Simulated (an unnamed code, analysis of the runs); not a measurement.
# From contact to tunnelling in a linear Cu chain, part 3 of 4

Wanted: the passage from contact to tunnelling in a linear Cu chain.

unnamed code; DFT PBEsol, plane waves, PAW; relaxation of a chain's period (the session's first sound run).

So far, conductance of the junction (G₀): step 4 (the open system, stretch of the bond -0.2 Å, k-mesh 1×1×5) 1.12; step 5 (stretch of the bond 0.3 Å) 1.09.

### Step 6. The open system, stretch of the bond 0.7 Å, k-mesh 1×1×5

Level of this step: DFT PBEsol, plane waves, PAW; transmission of a junction in a chain (unnamed code).

The bond is now opened by 0.7 Å, the other bonds kept.

The cell differs from the one that the last finished run ended in (c 27.364 → 27.764 Å).

File input.yaml:

```yaml
crystal:
  lattice:
    - [7.5, 0.0, 0.0]
    - [0.0, 7.5, 0.0]
    - [0.0, 0.0, 27.7635067948]
  atoms:
    - { symbol: Cu, position: [0.5, 0.5, 0.0] }
    - { symbol: Cu, position: [0.5, 0.5, 0.081232254] }
    - { symbol: Cu, position: [0.5, 0.5, 0.162464508] }
    - { symbol: Cu, position: [0.5, 0.5, 0.243696762] }
    - { symbol: Cu, position: [0.5, 0.5, 0.324929016] }
    - { symbol: Cu, position: [0.5, 0.5, 0.406161269] }
    - { symbol: Cu, position: [0.5, 0.5, 0.512606477] }
    - { symbol: Cu, position: [0.5, 0.5, 0.593838731] }
    - { symbol: Cu, position: [0.5, 0.5, 0.675070984] }
    - { symbol: Cu, position: [0.5, 0.5, 0.756303238] }
    - { symbol: Cu, position: [0.5, 0.5, 0.837535492] }
    - { symbol: Cu, position: [0.5, 0.5, 0.918767746] }
kpoints:
  mp_grid: { grid: [1, 1, 5] }
scf:
  occupations: { method: fermi_dirac, width: 0.05 }
hamiltonian:
  xc: pbesol
output:
  transmission:
    e_range: [-2, 2]
    de: 0.035
    kmesh: [1, 1]
    reduced_basis: true
    leads: [[11, 0]]
  dos: { projected: true, e_range: [-4, 3] }
  write_potential: true
  write_density: true
  volumetric_format: npy
```

Command:

```bash
dft run input.yaml --threads 4 --pin off --max-ram 8192MiB --backend cpu --events-out ev --progress --plain --runs-dir out
```

Numbers of over 12 decimals in the logs are rounded to 6 here.

Output:

```text
[...]
Crystal: 12 atoms, lattice volume = 1561.697 Å³
Basis set: ecut = 420 eV, 30477 PW (Γ)
Bands: 137, of which v1, the nominal top of the filled ones, is band 114 counted from 1 (113 counted from 0)
Symmetry: 16 space group operations
[...]
k-points: 3 of 5
[...]
basis      : 497 plane waves across, 35 finite elements along
  points     : 1, standing for a mesh of 1 x 1
[...]
filled         : 44.3 meV over the level at which it is neutral
    channels       : 1.000000e0 a spin
[...]
junction   : crystal 0 to crystal 0, -0.43 to 25.08 Å
    transmission   : 8.701749e-1 a spin
[...]
conductance    : 1.2844e14 S/m² at 300 K (1.2925e14 on every other energy)
[...]
resistance     : 1.2729e-3 Ω µm² beyond half of each lead's own
[key lines of the parts left out:]
SCF converged after 17 iterations
Free energy (F): -79036.154573 eV
Fermi energy:    -3.342548 eV
```

Run time: 53 s. Hardware: 4 threads of Arm Neoverse V1, shared host; peak memory 3 GiB.

The transmission, one spin by energy, zero at the Fermi level:

```csv
energy (eV),"transmission, one spin"
-2.000,0.417
-1.895,0.447
-1.790,0.479
-1.685,0.513
-1.615,0.540
-1.510,0.587
-1.405,0.646
-1.300,0.719
-1.195,0.807
-1.090,0.929
-0.985,1.04
-0.915,1.12
-0.810,1.27
-0.705,1.49
-0.600,1.73
-0.495,1.65
-0.390,1.81
-0.285,2.06
-0.215,2.31
-0.145,2.72
-0.110,2.14
-0.005,0.870
0.100,0.881
0.205,0.888
0.310,0.892
0.415,0.896
0.485,0.899
0.590,0.902
0.695,0.906
0.800,0.910
0.905,0.915
1.010,0.919
1.115,0.923
1.185,0.927
1.290,0.931
1.395,0.936
1.500,0.941
1.605,0.945
1.710,0.950
1.815,0.954
1.885,0.957
```

The conductance is 0.932 G₀, with 1 channel a spin open in the lead. The conductance is 0.86 times that of the last run that gave one. The lead's Hamiltonian steps by 0.4 meV, which the program lets pass, though it counts in the error estimate. The largest term of the program's error estimate is 23 %.

### Step 7. Transmission between the leads, stretch of the bond 1.2 Å, k-mesh 1×1×5

The bond is now opened by 1.2 Å, the other bonds kept.

The cell differs from the one that the last finished run ended in (c 27.764 → 28.264 Å).

input.yaml, the sections that differ from step 6:

```yaml
crystal:
  lattice:
    - [7.5, 0.0, 0.0]
    - [0.0, 7.5, 0.0]
    - [0.0, 0.0, 28.2635067948]
  atoms:
    - { symbol: Cu, position: [0.5, 0.5, 0.0] }
    - { symbol: Cu, position: [0.5, 0.5, 0.079795202] }
    - { symbol: Cu, position: [0.5, 0.5, 0.159590404] }
    - { symbol: Cu, position: [0.5, 0.5, 0.239385606] }
    - { symbol: Cu, position: [0.5, 0.5, 0.319180808] }
    - { symbol: Cu, position: [0.5, 0.5, 0.39897601] }
    - { symbol: Cu, position: [0.5, 0.5, 0.521228788] }
    - { symbol: Cu, position: [0.5, 0.5, 0.60102399] }
    - { symbol: Cu, position: [0.5, 0.5, 0.680819192] }
    - { symbol: Cu, position: [0.5, 0.5, 0.760614394] }
    - { symbol: Cu, position: [0.5, 0.5, 0.840409596] }
    - { symbol: Cu, position: [0.5, 0.5, 0.920204798] }
# kpoints, scf, hamiltonian, output: as in step 6
```

Output:

```text
[...]
Crystal: 12 atoms, lattice volume = 1589.822 Å³
Basis set: ecut = 420 eV, 31103 PW (Γ)
Bands: 137, of which v1, the nominal top of the filled ones, is band 114 counted from 1 (113 counted from 0)
Symmetry: 16 space group operations
[...]
k-points: 3 of 5
[...]
basis      : 497 plane waves across, 35 finite elements along
  points     : 1, standing for a mesh of 1 x 1
[...]
filled         : 46.2 meV over the level at which it is neutral
    channels       : 1.000000e0 a spin
[...]
junction   : crystal 0 to crystal 0, -0.43 to 25.58 Å
    transmission   : 6.127469e-1 a spin
[...]
conductance    : 8.6853e13 S/m² at 300 K (8.6866e13 on every other energy)
[...]
resistance     : 4.9654e-3 Ω µm² beyond half of each lead's own
[key lines of the parts left out:]
SCF converged after 15 iterations
Free energy (F): -79035.822167 eV
Fermi energy:    -3.348176 eV
```

Wall time 52 s (4 threads); peak memory 3 GiB; 3.2 min of CPU time.

The conductance is 0.631 G₀, with 1 channel a spin open in the lead. The conductance is 0.68 times that of the last run that gave one. The lead's Hamiltonian steps by 1.6 meV, which the program lets pass, though it counts in the error estimate. The largest term of the program's error estimate is 10 %.

### Step 8. Transmission, stretch of the bond 1.8 Å, k-mesh 1×1×5

The bond is now opened by 1.8 Å, the other bonds kept.

The cell differs from the one that the last finished run ended in (c 28.264 → 28.864 Å).

File input.yaml:

```yaml
crystal:
  lattice:
    - [7.5, 0.0, 0.0]
    - [0.0, 7.5, 0.0]
    - [0.0, 0.0, 28.8635067948]
  atoms:
    - { symbol: Cu, position: [0.5, 0.5, 0.0] }
    - { symbol: Cu, position: [0.5, 0.5, 0.07813646] }
    - { symbol: Cu, position: [0.5, 0.5, 0.156272919] }
    - { symbol: Cu, position: [0.5, 0.5, 0.234409379] }
    - { symbol: Cu, position: [0.5, 0.5, 0.312545838] }
    - { symbol: Cu, position: [0.5, 0.5, 0.390682298] }
    - { symbol: Cu, position: [0.5, 0.5, 0.531181242] }
    - { symbol: Cu, position: [0.5, 0.5, 0.609317702] }
    - { symbol: Cu, position: [0.5, 0.5, 0.687454162] }
    - { symbol: Cu, position: [0.5, 0.5, 0.765590621] }
    - { symbol: Cu, position: [0.5, 0.5, 0.843727081] }
    - { symbol: Cu, position: [0.5, 0.5, 0.92186354] }
kpoints:
  mp_grid: { grid: [1, 1, 5] }
scf:
  occupations: { method: fermi_dirac, width: 0.05 }
hamiltonian:
  xc: pbesol
output:
  transmission:
    e_range: [-2, 2]
    de: 0.035
    kmesh: [1, 1]
    reduced_basis: true
    leads: [[11, 0]]
  dos: { projected: true, e_range: [-4, 3] }
  write_potential: true
  write_density: true
  volumetric_format: npy
  elf: true
```

Output:

```text
[...]
Crystal: 12 atoms, lattice volume = 1623.572 Å³
Basis set: ecut = 420 eV, 31769 PW (Γ)
Bands: 137, of which v1, the nominal top of the filled ones, is band 114 counted from 1 (113 counted from 0)
Symmetry: 16 space group operations
[...]
k-points: 3 of 5
[...]
basis      : 497 plane waves across, 36 finite elements along
  points     : 1, standing for a mesh of 1 x 1
[...]
filled         : 47.9 meV over the level at which it is neutral
    channels       : 1.000000e0 a spin
[...]
junction   : crystal 0 to crystal 0, -0.43 to 26.18 Å
    transmission   : 2.822453e-1 a spin
[...]
conductance    : 3.9344e13 S/m² at 300 K (3.9638e13 on every other energy)
[...]
resistance     : 1.8836e-2 Ω µm² beyond half of each lead's own
[key lines of the parts left out:]
SCF converged after 18 iterations
Free energy (F): -79035.629926 eV
Fermi energy:    -3.350388 eV
```

It took 60 s on 4 threads; peak memory 3.1 GiB; 3.7 min of CPU time.

The transmission, one spin by energy, zero at the Fermi level:

```csv
energy (eV),"transmission, one spin"
-2.00,0.0273
-1.90,0.0317
-1.79,0.0363
-1.69,0.0409
-1.58,0.0454
-1.48,0.0496
-1.37,0.0536
-1.23,0.0590
-1.12,0.0685
-1.02,0.0746
-0.92,0.0892
-0.81,0.122
-0.70,0.173
-0.60,0.218
-0.49,0.250
-0.39,0.285
-0.28,0.329
-0.18,0.408
-0.14,0.493
-0.07,0.277
-0.01,0.282
0.07,0.287
0.17,0.293
0.28,0.299
0.38,0.305
0.48,0.312
0.59,0.320
0.69,0.330
0.80,0.341
0.91,0.353
1.01,0.367
1.11,0.383
1.22,0.399
1.36,0.423
1.47,0.442
1.57,0.463
1.68,0.484
1.78,0.507
1.89,0.531
1.99,0.556
```

The conductance is 0.286 G₀, with 1 channel a spin open in the lead. The conductance is 0.45 times that of the last run that gave one. The lead's Hamiltonian steps by 3.2 meV, which the program lets pass, though it counts in the error estimate.

### Step 9. Landauer integrals

This step: Landauer integrals over the computed T(E), interpolated linearly between its energies (analysis of the runs above).

Conductance and thermopower are moments of T(E) over the thermal window; sliding the window along E stands for a gate that leaves T(E) rigid.

Numbers from this step:

| Quantity | Value |
| --- | --- |
| conductance at 300 K, interpolated from T(E) | 0.2855 G₀ |
| thermopower at 300 K | 2.540 μV/K |
| Lorenz number over L0 | 1.065 |

T(E) held rigid; rough near sharp steps of T(E). The conductance at 300 K by shift of the leads' level:

```csv
shift of the leads' level (eV),conductance at 300 K (G₀)
-1.6,0.0445
-1.4,0.0525
-1.2,0.0617
-1.0,0.0775
-0.8,0.128
-0.6,0.218
-0.4,0.283
-0.2,0.388
0.0,0.285
0.2,0.295
0.4,0.306
0.6,0.321
0.8,0.341
1.0,0.366
1.2,0.396
1.4,0.430
1.6,0.469
```

T(E) held rigid; rough near sharp steps of T(E). Thermopower at 300 K against shift of the leads' level:

```csv
shift of the leads' level (eV),thermopower at 300 K (μV/K)
-1.65,-7.40
-1.55,-6.42
-1.40,-5.33
-1.30,-5.40
-1.20,-8.96
-1.10,-7.29
-0.95,-14.9
-0.85,-22.6
-0.75,-23.2
-0.65,-15.3
-0.50,-9.42
-0.40,-9.53
-0.30,-11.4
-0.15,7.32
-0.05,13.9
0.05,-0.793
0.15,-1.40
0.30,-1.39
0.40,-1.53
0.50,-1.74
0.65,-2.09
0.75,-2.31
0.85,-2.51
0.95,-2.68
1.10,-2.88
1.20,-2.98
1.30,-3.05
1.40,-3.11
1.55,-3.16
1.65,-3.18
```

The two levels move by half the bias each and T(E) is held rigid. Table of current from the zero-bias T(E) by bias:

```csv
bias (V),current from the zero-bias T(E) (μA)
0.000,0
0.100,2.23
0.200,4.57
0.300,7.17
0.400,9.86
0.500,12.4
0.600,14.9
0.700,17.3
0.800,19.6
0.900,21.9
1.000,24.1
1.100,26.2
1.200,28.3
1.300,30.4
1.400,32.4
1.500,34.3
1.600,36.2
1.700,38.0
1.800,39.7
1.900,41.4
2.000,43.1
```

By hand, Mott's formula: S = −(π²k²T/3e) d ln T/dE, and π²k²T/3e = 7.33 μV/K × eV at 300 K. The computed T is 0.277 at -0.075 eV and 0.287 at +0.065 eV, so d ln T/dE ≈ 0.268 per eV and S ≈ -1.97 μV/K, against 2.54 from the integrals. The signs differ: ln T is not straight over the thermal window, so the sign is not firm.

The thermopower is 2.54 μV/K. The Lorenz ratio is 1.07, where the Wiedemann-Franz law gives 1. Moving the level by up to 0.1 eV either way gives -1.4 to 24 μV/K.

### Step 10. Transmission between the leads, stretch of the bond 2.5 Å, k-mesh 1×1×5

This step: DFT PBEsol, plane waves, PAW; transmission of a junction in a chain (unnamed code).

The bond is now opened by 2.5 Å, the other bonds kept.

The cell differs from the one that the last finished run ended in (c 28.864 → 29.564 Å).

File input.yaml:

```yaml
crystal:
  lattice:
    - [7.5, 0.0, 0.0]
    - [0.0, 7.5, 0.0]
    - [0.0, 0.0, 29.5635067948]
  atoms:
    - { symbol: Cu, position: [0.5, 0.5, 0.0] }
    - { symbol: Cu, position: [0.5, 0.5, 0.076286357] }
    - { symbol: Cu, position: [0.5, 0.5, 0.152572714] }
    - { symbol: Cu, position: [0.5, 0.5, 0.228859071] }
    - { symbol: Cu, position: [0.5, 0.5, 0.305145428] }
    - { symbol: Cu, position: [0.5, 0.5, 0.381431785] }
    - { symbol: Cu, position: [0.5, 0.5, 0.542281858] }
    - { symbol: Cu, position: [0.5, 0.5, 0.618568215] }
    - { symbol: Cu, position: [0.5, 0.5, 0.694854572] }
    - { symbol: Cu, position: [0.5, 0.5, 0.771140929] }
    - { symbol: Cu, position: [0.5, 0.5, 0.847427286] }
    - { symbol: Cu, position: [0.5, 0.5, 0.923713643] }
kpoints:
  mp_grid: { grid: [1, 1, 5] }
scf:
  occupations: { method: fermi_dirac, width: 0.05 }
hamiltonian:
  xc: pbesol
output:
  transmission:
    e_range: [-2, 2]
    de: 0.035
    kmesh: [1, 1]
    reduced_basis: true
    leads: [[11, 0]]
  dos: { projected: true, e_range: [-4, 3] }
  write_potential: true
  write_density: true
  volumetric_format: npy
```

Output:

```text
[...]
Crystal: 12 atoms, lattice volume = 1662.947 Å³
Basis set: ecut = 420 eV, 32563 PW (Γ)
Bands: 137, of which v1, the nominal top of the filled ones, is band 114 counted from 1 (113 counted from 0)
Symmetry: 16 space group operations
[...]
k-points: 3 of 5
[...]
basis      : 497 plane waves across, 37 finite elements along
  points     : 1, standing for a mesh of 1 x 1
[...]
filled         : 49.1 meV over the level at which it is neutral
    channels       : 1.000000e0 a spin
[...]
junction   : crystal 0 to crystal 0, -0.43 to 26.88 Å
    transmission   : 7.741627e-2 a spin
[...]
conductance    : 1.0743e13 S/m² at 300 K (1.0832e13 on every other energy)
[...]
resistance     : 8.6480e-2 Ω µm² beyond half of each lead's own
[key lines of the parts left out:]
SCF converged after 17 iterations
Free energy (F): -79035.558751 eV
Fermi energy:    -3.359204 eV
```

Elapsed: 53 s, on 4 threads; peak memory 3.1 GiB; 3.2 min of CPU time.

The conductance is 0.0780 G₀, with 1 channel a spin open in the lead. The conductance is 0.27 times that of the last run that gave one. The lead's Hamiltonian steps by 4.2 meV, which the program lets pass, though it counts in the error estimate.

### Step 11. Transmission between the leads, stretch of the bond 3.3 Å, k-mesh 1×1×4

The bond is now opened by 3.3 Å, the other bonds kept.

The cell differs from the one that the last finished run ended in (c 29.564 → 30.364 Å).

input.yaml, the sections that differ from step 10:

```yaml
crystal:
  lattice:
    - [7.5, 0.0, 0.0]
    - [0.0, 7.5, 0.0]
    - [0.0, 0.0, 30.3635067948]
  atoms:
    - { symbol: Cu, position: [0.5, 0.5, 0.0] }
    - { symbol: Cu, position: [0.5, 0.5, 0.074276408] }
    - { symbol: Cu, position: [0.5, 0.5, 0.148552817] }
    - { symbol: Cu, position: [0.5, 0.5, 0.222829225] }
    - { symbol: Cu, position: [0.5, 0.5, 0.297105634] }
    - { symbol: Cu, position: [0.5, 0.5, 0.371382042] }
    - { symbol: Cu, position: [0.5, 0.5, 0.554341549] }
    - { symbol: Cu, position: [0.5, 0.5, 0.628617958] }
    - { symbol: Cu, position: [0.5, 0.5, 0.702894366] }
    - { symbol: Cu, position: [0.5, 0.5, 0.777170775] }
    - { symbol: Cu, position: [0.5, 0.5, 0.851447183] }
    - { symbol: Cu, position: [0.5, 0.5, 0.925723592] }
kpoints:
  mp_grid: { grid: [1, 1, 4] }
# scf, hamiltonian, output: as in step 10
```

Output:

```text
[...]
Crystal: 12 atoms, lattice volume = 1707.947 Å³
Basis set: ecut = 420 eV, 33429 PW (Γ)
Bands: 137, of which v1, the nominal top of the filled ones, is band 114 counted from 1 (113 counted from 0)
Symmetry: 16 space group operations
[...]
k-points: 3 of 4
[...]
basis      : 497 plane waves across, 38 finite elements along
  points     : 1, standing for a mesh of 1 x 1
[...]
filled         : 49.4 meV over the level at which it is neutral
    channels       : 1.000000e0 a spin
[...]
junction   : crystal 0 to crystal 0, -0.43 to 27.68 Å
    transmission   : 1.438586e-2 a spin
[...]
conductance    : 1.9936e12 S/m² at 300 K (2.0160e12 on every other energy)
[...]
resistance     : 4.9500e-1 Ω µm² beyond half of each lead's own
[key lines of the parts left out:]
SCF converged after 20 iterations
Free energy (F): -79035.542651 eV
Fermi energy:    -3.380418 eV
```

Wall time 56 s (4 threads); peak memory 3.2 GiB.

The transmission, one spin by energy, zero at the Fermi level:

```csv
energy (eV),"transmission, one spin"
-2.00,4.5e-4
-1.90,5.4e-4
-1.79,6.4e-4
-1.69,7.5e-4
-1.58,8.5e-4
-1.48,9.5e-4
-1.37,0.00103
-1.23,0.00112
-1.12,0.00140
-1.02,0.00159
-0.92,0.00217
-0.81,0.00366
-0.70,0.00603
-0.60,0.00815
-0.49,0.00980
-0.39,0.0115
-0.28,0.0134
-0.18,0.0165
-0.14,0.0204
-0.07,0.0140
-0.01,0.0144
0.07,0.0148
0.17,0.0156
0.28,0.0163
0.38,0.0172
0.48,0.0183
0.59,0.0195
0.69,0.0210
0.80,0.0228
0.91,0.0248
1.01,0.0272
1.11,0.0300
1.22,0.0331
1.36,0.0382
1.47,0.0426
1.57,0.0477
1.68,0.0536
1.78,0.0603
1.89,0.0682
1.99,0.0773
```

The conductance is 0.0145 G₀, with 1 channel a spin open in the lead. The conductance is 0.19 times that of the last run that gave one. The lead's Hamiltonian steps by 4.6 meV, which the program lets pass, though it counts in the error estimate.

### Step 12. The open system, stretch of the bond 4.2 Å, k-mesh 1×1×4

The bond is now opened by 4.2 Å, the other bonds kept.

The cell differs from the one that the last finished run ended in (c 30.364 → 31.264 Å).

input.yaml, the sections that differ from step 11:

```yaml
crystal:
  lattice:
    - [7.5, 0.0, 0.0]
    - [0.0, 7.5, 0.0]
    - [0.0, 0.0, 31.2635067948]
  atoms:
    - { symbol: Cu, position: [0.5, 0.5, 0.0] }
    - { symbol: Cu, position: [0.5, 0.5, 0.072138172] }
    - { symbol: Cu, position: [0.5, 0.5, 0.144276344] }
    - { symbol: Cu, position: [0.5, 0.5, 0.216414516] }
    - { symbol: Cu, position: [0.5, 0.5, 0.288552688] }
    - { symbol: Cu, position: [0.5, 0.5, 0.36069086] }
    - { symbol: Cu, position: [0.5, 0.5, 0.567170968] }
    - { symbol: Cu, position: [0.5, 0.5, 0.63930914] }
    - { symbol: Cu, position: [0.5, 0.5, 0.711447312] }
    - { symbol: Cu, position: [0.5, 0.5, 0.783585484] }
    - { symbol: Cu, position: [0.5, 0.5, 0.855723656] }
    - { symbol: Cu, position: [0.5, 0.5, 0.927861828] }
# kpoints, scf, hamiltonian, output: as in step 11
```

Output:

```text
[...]
Crystal: 12 atoms, lattice volume = 1758.572 Å³
Basis set: ecut = 420 eV, 34401 PW (Γ)
Bands: 137, of which v1, the nominal top of the filled ones, is band 114 counted from 1 (113 counted from 0)
Symmetry: 16 space group operations
[...]
k-points: 3 of 4
[...]
basis      : 497 plane waves across, 39 finite elements along
  points     : 1, standing for a mesh of 1 x 1
[...]
filled         : 49.5 meV over the level at which it is neutral
    channels       : 1.000000e0 a spin
[...]
junction   : crystal 0 to crystal 0, -0.43 to 28.58 Å
    transmission   : 2.059084e-3 a spin
[...]
conductance    : 2.8533e11 S/m² at 300 K (2.8903e11 on every other energy)
[...]
resistance     : 3.4981e0 Ω µm² beyond half of each lead's own
[key lines of the parts left out:]
SCF converged after 19 iterations
Free energy (F): -79035.540472 eV
Fermi energy:    -3.410163 eV
```

The job ended after 54 s (4 threads; peak memory 3.3 GiB; 3.3 min of CPU time).

Table of transmission, one spin by energy, zero at the Fermi level:

```csv
energy (eV),"transmission, one spin"
-2.00,3.8e-5
-1.90,4.7e-5
-1.79,5.6e-5
-1.69,6.6e-5
-1.58,7.7e-5
-1.48,8.7e-5
-1.37,9.6e-5
-1.23,1.1e-4
-1.12,1.4e-4
-1.02,1.7e-4
-0.92,2.4e-4
-0.81,4.4e-4
-0.70,7.5e-4
-0.60,0.00103
-0.49,0.00126
-0.39,0.00150
-0.28,0.00177
-0.18,0.00216
-0.07,0.00197
-0.01,0.00206
0.07,0.00215
0.17,0.00230
0.28,0.00247
0.38,0.00267
0.48,0.00290
0.59,0.00318
0.69,0.00351
0.80,0.00390
0.91,0.00437
1.01,0.00492
1.11,0.00558
1.22,0.00636
1.36,0.00764
1.47,0.00881
1.57,0.0102
1.68,0.0119
1.78,0.0139
1.89,0.0163
1.99,0.0192
```

The conductance is 0.00207 G₀, with 1 channel a spin open in the lead. The conductance is 0.14 times that of the last run that gave one. The lead's Hamiltonian steps by 4.7 meV, which the program lets pass, though it counts in the error estimate.

(Part 3 of 4 ends here.)

[Logs are printed without paths, hosts, clocks, repeated set-up lines and the standing remarks that a program may print on its own settings, such as how far it seeks lower states.]

[Hosts, paths, dates, database ids (printed as entryN), source tags and the programs' standing remarks are cut or masked in the printed files.]
